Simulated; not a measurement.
## What other settings do to the phonons of CaO (model cell, started as wurtzite)

Which inputs matter for the phonons of CaO (model cell, started as wurtzite), and which break the run?

Method: DFT PBEsol, scalar-relativistic, plane waves, PAW; PAW set soft_1.

The structure was built from a prototype and need not be the compound's stable phase.

### 1. Set-up

It takes space group P6_3/mmc (No. 194, hexagonal). The conventional cell has a = 3.956 Å, b = 3.956 Å, c = 4.743 Å, α = 90.00°, β = 90.00°, γ = 120.00°. Nearest to Ca lie 5 O at 2.28 to 2.37 Å. Nearest to O lie 5 Ca at 2.28 to 2.37 Å. Farther neighbours and most contacts between anions are not listed.

### 2. Linear response at the zone centre

The cell comes from relaxations at this level that are not shown. The zone centre comes first: it holds the modes that light can see, as far as symmetry allows. The response to a homogeneous field gives the Born charges and the dielectric tensor, and its change with displacement the Raman tensors.

input.yaml

```yaml
crystal:
  lattice:
    - [3.955717416, 3.0996e-06, 0.0]
    - [-1.9778613924, 3.4257502226, 0.0]
    - [0.0, 0.0, 4.7428937406]
  atoms:
    - { symbol: Ca, position: [0.3333333333, 0.6666666667, -0.0625] }
    - { symbol: Ca, position: [0.6666666667, 0.3333333333, 0.4375] }
    - { symbol: O, position: [0.3333333333, 0.6666666667, 0.4375] }
    - { symbol: O, position: [0.6666666667, 0.3333333333, 0.9375] }
kpoints:
  mp_grid: { grid: [9, 9, 6] }
hamiltonian:
  xc: pbesol
  pseudopotentials: { kind: paw, paw: { folder: soft_1 }, xc_functional: pbe }
scf:
  occupations: { method: fixed }
output:
  eigenvalues: true
phonons:
  method: dfpt
  dielectric: true
  rigid_motions: translations
  raman: true
```

Started as:

```console
> dft run input.yaml --threads 4 --pin off --max-ram 10240MiB --backend cpu --events-out ev --progress --plain --runs-dir out
```

Numbers of over 12 decimals in the logs are rounded to 6 here.

Output:

```text
Engine: dft, aarch64-unknown-linux-gnu
Pseudopotentials: kind: paw
Pseudopotential: Ca, paw, valence charge 10, recommended cutoff 420 eV (normal), soft_1/Ca.paw
Pseudopotential: O, paw, valence charge 6, recommended cutoff 420 eV (normal), soft_1/O.paw
Functional definition: PBEsol
  exchange = pbesol_x
  correlation = pbesol_c
Crystal: 4 atoms, lattice volume = 64.272 Å³
Basis set: ecut = 420 eV, 1287 PW (Γ), exchange–correlation on 54×54×64 points (8 copies of the dense FFT grid, shifted against one another)
Bands: 20, of which v1, the nominal top of the filled ones, is band 16 counted from 1 (15 counted from 0)
Symmetry: 24 space group operations
k-points: 140 of 486 (irreducible under 2 space group operations, time reversal used)
Non-local potential: Ca, projectors of the file, l = 0: 3, l = 1: 2, l = 2: 2
Non-local potential: O, projectors of the file, l = 0: 2, l = 1: 2, l = 2: 1
PAW form: soft (Blöchl's): semilocal exchange-correlation on the pseudo side does not see the compensation charge
PAW frozen core: Ca, regenerated for the run's functional, and the local potential with it (the file was generated under x = pbe(κ = 0.804, μ = 0.219515), c = pbe(β = 0.066725))
PAW frozen core: O, regenerated for the run's functional, and the local potential with it (the file was generated under x = pbe(κ = 0.804, μ = 0.219515), c = pbe(β = 0.066725))
PAW one-centre angular grid: Ca, 110 points (default); XC on 64 Gauss nodes
PAW one-centre angular grid: O, 110 points (default); XC on 64 Gauss nodes
Initial density: superposition of atomic densities (chi_scale 0.1, normalization cell, long waves kept (reshape's long-wave potential 0.00 eV rms))
Initial wavefunctions: pseudopotential atomic-orbital guess
Functional: x = pbesol(κ = 0.804, μ = 0.123457), c = pbesol(β = 0.046)
SCF iter   1: F=—  HF=-4717.487958 eV  |F-HF|=—  |Δ(HF+E_count)|=         —  Δρ=9.31e-2  dr2=5.52e0  ethr=3.10e-3  ⟨swp⟩=4.3  Hψ=12655  notcnv=0  defer=180
preconditioner: auto → Resta (q_TF=auto, 2.429 Å⁻¹)  ε∞=3.2  [insulator: Δε(μ)=2.574 eV  Ē_g=16.632 eV  n_scr=20 (ndim 8)  ℏωp=24.5 eV  f_vac=0.000  ε∞_Penn≈3.2]
SCF iter   2: F=—  HF=-4716.213353 eV  |F-HF|=—  |Δ(HF+E_count)|=    1.27e0  Δρ=4.28e-2  dr2=1.62e0  ethr=3.10e-3  ⟨swp⟩=3.3  Hψ=7030  notcnv=0  defer=260
SCF iter   3: F=—  HF=-4715.934537 eV  |F-HF|=—  |Δ(HF+E_count)|=   2.79e-1  Δρ=1.91e-2  dr2=3.80e-1  ethr=3.10e-3  ⟨swp⟩=2.0  Hψ=4146  notcnv=0  defer=250
SCF iter   4: F=—  HF=-4715.865529 eV  |F-HF|=—  |Δ(HF+E_count)|=   6.90e-2  Δρ=6.24e-3  dr2=5.27e-2  ethr=1.19e-3  ⟨swp⟩=2.9  Hψ=4660  notcnv=0  defer=256
SCF iter   5: F=—  HF=-4715.863156 eV  |F-HF|=—  |Δ(HF+E_count)|=   2.37e-3  Δρ=1.23e-3  dr2=1.93e-3  ethr=1.65e-4  ⟨swp⟩=3.0  Hψ=5339  notcnv=0  defer=268
SCF iter   6: F=—  HF=-4715.864714 eV  |F-HF|=—  |Δ(HF+E_count)|=   1.56e-3  Δρ=1.40e-4  dr2=1.39e-5  ethr=6.04e-6  ⟨swp⟩=3.4  Hψ=5339  notcnv=0  defer=278
SCF iter   7: F=—  HF=-4715.864748 eV  |F-HF|=—  |Δ(HF+E_count)|=   3.43e-5  Δρ=2.68e-5  dr2=3.92e-7  ethr=4.34e-8  ⟨swp⟩=2.8  Hψ=5060  notcnv=0  defer=238
SCF iter   8: F=—  HF=-4715.864749 eV  |F-HF|=—  |Δ(HF+E_count)|=   8.46e-7  Δρ=4.62e-6  dr2=1.21e-8  ethr=1.23e-9  ⟨swp⟩=2.7  Hψ=4821  notcnv=0  defer=135
SCF iter   9: F=—  HF=-4715.864749 eV  |F-HF|=—  |Δ(HF+E_count)|=   1.07e-8  Δρ=5.25e-7  dr2=1.70e-10  ethr=3.79e-11  ⟨swp⟩=2.1  Hψ=3792  notcnv=0  defer=135
SCF iter  10: F=-4715.864749 eV  HF=-4715.864749 eV  |F-HF|=5.46e-12  |Δ(HF+E_count)|=  5.08e-10  Δρ=6.36e-8  dr2=1.94e-12  ethr=1.00e-12  ⟨swp⟩=10.4  Hψ=19437  notcnv=0
SCF 1 converged in 10 iterations: F = -4715.864749 eV  dr2 = 1.94e-12
  greatest PAW one-centre occupation: 0.995 electrons in one spin orbital (limit 2), on the Ca atom at site 1 (counted from 0), in its partial waves of l = 0
NSCF: frozen V_eff on 4 k-points
DFPT response loops at Γ: preconditioner auto → none (the input reference at scf.mixing.eps_inf says where Resta's filter doesn't serve); β = 0.50; Broyden in place of MSR1
── the response to a field inside a basis, on 10×10×6 k-points: an SCF that follows is theirs, and a resumed run solves both again ──
Bands: 17, of which v1, the nominal top of the filled ones, is band 16 counted from 1 (15 counted from 0)
k-points: 90 of 600 (irreducible under 8 space group operations)
Initial density: handed on by an earlier stage of this run
Initial wavefunctions: pseudopotential atomic-orbital guess (no wavefunctions were taken with the density)
Eigensolver: Dense (90 Hₖ)
SCF iter   1: F=—  HF=-4715.861803 eV  |F-HF|=—  |Δ(HF+E_count)|=         —  Δρ=2.72e-4  dr2=8.80e-6  ethr=1.00e-1
preconditioner: auto → Resta (q_TF=auto, 2.429 Å⁻¹)  ε∞=3.6  [insulator: Δε(μ)=3.434 eV  Ē_g=15.309 eV  n_scr=20 (ndim 8)  ℏωp=24.5 eV  f_vac=0.098  ε∞_Penn≈3.6]
SCF iter   2: F=—  HF=-4715.861806 eV  |F-HF|=—  |Δ(HF+E_count)|=   2.57e-6  Δρ=1.18e-4  dr2=3.45e-6  ethr=2.75e-8
SCF iter   3: F=—  HF=-4715.861807 eV  |F-HF|=—  |Δ(HF+E_count)|=   8.14e-7  Δρ=6.23e-5  dr2=4.15e-7  ethr=1.08e-8
SCF iter   4: F=—  HF=-4715.861807 eV  |F-HF|=—  |Δ(HF+E_count)|=   3.23e-7  Δρ=2.01e-6  dr2=2.06e-9  ethr=1.30e-9
SCF iter   5: F=—  HF=-4715.861807 eV  |F-HF|=—  |Δ(HF+E_count)|=   2.75e-9  Δρ=5.42e-7  dr2=2.76e-10  ethr=6.42e-12
SCF iter   6: F=-4715.861807 eV  HF=-4715.861807 eV  |F-HF|=1.18e-11  |Δ(HF+E_count)|=  3.16e-10  Δρ=1.27e-7  dr2=1.48e-11  ethr=1.00e-12
SCF 1 converged in 6 iterations: F = -4715.861807 eV  dr2 = 1.48e-11
DFPT response loops at Γ: mixed as the last ones told, above
DFPT response loops at Γ: mixed as the last ones told, above
SCF converged after 10 iterations
Free energy (F): -4715.864749 eV
Harris-Foulkes:  -4715.864749 eV  (|F-HF|=5.46e-12)
Internal energy: -4715.864749 eV  (E = F + TS)
E sigma→0 (E₀):  -4715.864749 eV
Fermi energy:    5.948164 eV
--- Per-component energies (eV) ---
  E_band       = -254.040278
  E_kinetic    = 849.685208
  E_local      = -2149.640868  (includes V_loc(G=0)·N_el)
  E_nonlocal   = 287.572534
  E_hartree    = 745.444869
  E_xc         = -398.098925
  E_vxc        = -502.123010  (∫ρ·V_xc dr)
  E_paw        = -2000.627996  (= ΣΔE_a)
  E_vpaw       = -230.425396  (= ΣTr[D̂ρ^β])
  E_aug_tail   = 0.001520  (compensation charges beyond the density's cutoff)
  E_ewald      = -2050.509255
  E_core_change = 0.308165  (= ΣΔE_core)
  E_smearing   = -0.000000  (= −TS)
  E_closure    = 0.000000  (closes the sum)
  Σ components = -4715.864749   (vs F -4715.864749, Δ=0.00e0)
--- Band table (eV; the first three rows and the last of 140) ---
  k-point 0: bands = [... 12 lower, 4.7397, 4.7397, 4.8549, 5.9482, 9.0856, 12.1127, 12.1127, 13.7645]
  k-point 1: bands = [... 12 lower, 4.6836, 4.7037, 4.7037, 5.5049, 9.3838, 12.3847, 12.3847, 13.1811]
  k-point 2: bands = [... 12 lower, 4.6288, 4.6350, 4.6350, 4.7447, 10.0384, 12.0065, 13.0785, 13.0785]
  k-point 139: bands = [... 12 lower, 4.8478, 4.8478, 5.0417, 5.0417, 11.2086, 11.2086, 13.7104, 13.7104]
--- Phonons (Γ-DFPT): 4 representative perturbations + reference, on 140 of 486 k-points (Σ response iterations 12) ---
  k mesh reduced under 2 symmetry operations, with k and −k counted as one. Each operation leaves every solved perturbation unchanged. A smaller set is not considered because the run solves the response to a homogeneous field
  ASR residual: 4.427e-4 → 0.000e0 eV/Å²; symmetrization residual: 1.231e-4 eV/Å²
  ASR residual per site (eV/Å²): 4.28e-4 4.28e-4 4.43e-4 4.43e-4
  Γ frequencies (cm⁻¹): 0.00 0.00 0.00 201.02 201.02 275.47 297.51 365.21 372.43 372.43 378.80 378.80
  ε∞ (high-frequency dielectric tensor):
        3.371965     0.000000     0.000000
        0.000000     3.371965     0.000000
        0.000000     0.000000     3.459512
  ε⁰ (static dielectric tensor: ions relaxed, cell fixed):
        7.316877     0.000000     0.000000
        0.000000     7.316877     0.000000
        0.000000     0.000000    13.295058
  ε⁰ − ε∞ (ionic part):
        3.944912     0.000000     0.000000
        0.000000     3.944912     0.000000
        0.000000     0.000000     9.835546
  softest optical mode at Γ: 201.02 cm⁻¹; the repairs (sum rule, projections) moved no ω² at Γ by more than (5.71 cm⁻¹)²
  Born effective charges Z* (e; rows j = field, columns β = displacement):
    site 0:
         2.05600    0.00000    0.00000
         0.00000    2.05600    0.00000
         0.00000    0.00000    2.36086
    site 1:
         2.05600    0.00000    0.00000
         0.00000    2.05600    0.00000
         0.00000    0.00000    2.36086
    site 2:
        -2.05600   -0.00000    0.00000
        -0.00000   -2.05600    0.00000
         0.00000    0.00000   -2.36086
    site 3:
        -2.05600   -0.00000    0.00000
        -0.00000   -2.05600    0.00000
         0.00000    0.00000   -2.36086
  Z* charge neutrality: 7.983e-4 e pre-enforcement
  solved inside a basis spanned on kpoints, on 10×10×6 k-points: ε∞ is read to err by 9.1e-3, Z* by 1.1e-2 e (field_mesh: kpoints solves on kpoints); Z* is corrected for what the basis lacks
  Raman tensors (in the event stream and the table raman_tensors.tsv): an entry may err by 1.8e-3 Å², one of the second-order susceptibility by 1.1e-20 pm/V (basis, points and sum rule); their sum over the sites missed zero by 8.882e-16 Å² ahead of its enforcement
  optical modes at Γ without the LO–TO term, one row a degenerate level:
      ω (cm⁻¹)  modes    IR ((D/Å)²/amu)  static Raman (Å⁴/amu)  depolarisation
        201.02      2             0.0000                 0.0321           0.750
        275.47      1            22.4915                 0.0000               —
        297.51      1             0.0000                 0.0000               —
        365.21      1             0.0000                 0.0000               —
        372.43      2             0.0000                27.9151           0.750
        378.80      2            34.1156                 0.0000               —
  optical modes at Γ + LO–TO along q̂ = [1.0000, 0.0000, 0.0000]:
      ω (cm⁻¹)  modes    IR ((D/Å)²/amu)  static Raman (Å⁴/amu)  depolarisation
        201.02      2             0.0000                 0.0321           0.750
        275.47      1            22.4915                 0.0000               —
        297.51      1             0.0000                 0.0000               —
        365.21      1             0.0000                 0.0000               —
        372.43      2             0.0000                27.9151           0.750
        378.80      1            17.0578                 0.0000               —
        558.00      1            17.0578                 0.0000               —
  optical modes at Γ + LO–TO along q̂ = [0.0000, 1.0000, 0.0000]:
      ω (cm⁻¹)  modes    IR ((D/Å)²/amu)  static Raman (Å⁴/amu)  depolarisation
        201.02      2             0.0000                 0.0321           0.750
        275.47      1            22.4915                 0.0000               —
        297.51      1             0.0000                 0.0000               —
        365.21      1             0.0000                 0.0000               —
        372.43      2             0.0000                27.9151           0.750
        378.80      1            17.0578                 0.0000               —
        558.00      1            17.0578                 0.0000               —
  optical modes at Γ + LO–TO along q̂ = [0.0000, 0.0000, 1.0000]:
      ω (cm⁻¹)  modes    IR ((D/Å)²/amu)  static Raman (Å⁴/amu)  depolarisation
        201.02      2             0.0000                 0.0321           0.750
        297.51      1             0.0000                 0.0000               —
        365.21      1             0.0000                 0.0000               —
        372.43      2             0.0000                27.9151           0.750
        378.80      2            34.1156                 0.0000               —
        540.03      1            22.4915                 0.0000               —
```

It took 4 min on 4 threads of Arm Neoverse V1, shared host; peak memory 1.4 GiB; 15 min of CPU time.

This step gave:

| Quantity | Value |
| --- | --- |
| gap on the k-mesh | 3.137 eV |
| volume per atom | 16.07 Å³ |
| sum-rule residual before enforcement | 4.43e-4 eV/Å² |
| miss of the charge sum rule | 7.98e-4 e |
| estimated error of the dielectric tensor | 0.009060 |
| estimated error of the Born charges | 0.01096 e |
| point group | 6/mmm |
| highest optical mode at the zone centre (no LO-TO term) | 378.8 cm⁻¹ |
| lowest optical zone-centre mode | 201.0 cm⁻¹ |
| mean high-frequency dielectric constant | 3.401 |
| largest Born charge (third of the trace) | 2.158 e |
| mean static dielectric constant | 9.310 |
| top of the zone-centre spectrum with the field | 558 cm⁻¹ |

Without the LO-TO term. Patterns of degenerate modes are one choice out of their space. Modes at Γ, with each element's share of the kinetic energy:

| mode | frequency (cm⁻¹) | symmetry | Ca % | O % |
| --- | --- | --- | --- | --- |
| 1 | 0.0 | acoustic | 71 | 29 |
| 2 | 0.0 | acoustic | 71 | 29 |
| 3 | 0.0 | acoustic | 71 | 29 |
| 4 | 201.0 | E2g | 79 | 21 |
| 5 | 201.0 | E2g | 79 | 21 |
| 6 | 275.5 | A2u | 29 | 71 |
| 7 | 297.5 | B1g | 97 | 3 |
| 8 | 365.2 | B1g | 3 | 97 |
| 9 | 372.4 | E2g | 21 | 79 |
| 10 | 372.4 | E2g | 21 | 79 |
| 11 | 378.8 | E1u | 29 | 71 |
| 12 | 378.8 | E1u | 29 | 71 |

Displacements in mode 5 (201.0 cm⁻¹), the largest set to 1:
```
Ca1  0.00  1.00  0.00
Ca2  0.00 -1.00  0.00
O3   0.00 -0.81  0.00
O4   0.00  0.81  0.00
```

Displacements in mode 12 (378.8 cm⁻¹), the largest set to 1:
```
Ca1 -0.07 -0.40  0.00
Ca2 -0.07 -0.40  0.00
O3   0.18  1.00  0.00
O4   0.18  1.00  0.00
```

Before it was imposed, the acoustic sum rule was missed by 4.4e-4 eV/Å² and the charge sum rule by 8.0e-4 e. Small misses are needed for a sound result but don't prove that mesh and cutoff are converged. The lowest optical mode is real, 201 cm⁻¹.

(Part 1 of 2 ends here.)

[Logs are printed without paths, hosts, clocks, repeated set-up lines and the standing remarks that a program may print on its own settings, such as how far it seeks lower states.]

[Hosts, paths, dates, database ids (printed as entryN), source tags and the programs' standing remarks are cut or masked in the printed files.]
